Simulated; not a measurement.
Records of electronic-structure calculations.

```
! title: KH (model cell, started as zinc blende): from the cell to its phonons
! method: DFT PBEsol, scalar-relativistic, plane waves, PAW; PAW set soft_1
! program: unnamed code
! settings of one run: cutoff 420 eV, 8×8×8 k-mesh, 4×4×4 q-mesh, fixed occupations, PAW set soft 1
! cost: 2 runs, 59 s in all on 4 threads of Intel Xeon Platinum 8488C (Sapphire Rapids), shared host (the runs of this entry)
! notes: The structure was built from a prototype and need not be the compound’s stable phase. The program’s warnings: phonon interpolation lacks quadrupole term. The program warns that the interpolation holds no quadrupole term, so branches close to Γ can be off in this crystal. The PAW files were made for PBE and serve the other functionals too. The starting cell was built on a prototype and not taken from a measurement, so the phase need not exist. With the macroscopic field of the longitudinal modes the top of the zone-centre spectrum lies at 765 cm⁻¹, against 526 cm⁻¹ without it. Averaged over orientations, the strongest Raman line at 532 nm and 300 K is at 526 cm⁻¹, among the modes without the field; [rest of the remark cut]
! space group (within 0.01 Å): F-43m
! volume per atom: 28.7 Å³
! gap on the k-mesh: 3.54 eV
! highest optical mode at the zone centre (no LO-TO term): 526 cm⁻¹
! top of the zone-centre spectrum with the field: 765 cm⁻¹
! lowest optical zone-centre mode: 526 cm⁻¹
! mean high-frequency dielectric constant: 2.45
! mean static dielectric constant: 5.19
! largest Born charge (third of the trace): 0.932 e
! lowest mode on the q mesh (acoustic modes at Γ apart): 29.4 cm⁻¹
! highest frequency on the path or at a solved wavevector: 765 cm⁻¹
! zero-point energy per atom: 64.3 meV
! heat capacity at 300 K: 18.7 J/(mol atoms K)
! vibrational entropy at 300 K: 28.1 J/(mol atoms K)
! Debye temperature (second moment): 815 K
! imaginary modes on the 4×4×4 q mesh: none
CELL_PARAMETERS angstrom
0.00000 3.06300 3.06300
3.06300 0.00000 3.06300
3.06300 3.06300 0.00000
ATOMIC_POSITIONS crystal
K 0.00000 0.00000 0.00000
H 0.25000 0.25000 0.25000
```

[Logs are printed without paths, hosts, clocks, repeated set-up lines and the standing remarks that a program may print on its own settings, such as how far it seeks lower states.]

[Hosts, paths, dates, database ids (printed as entryN), source tags and the programs' standing remarks are cut or masked in the printed files.]
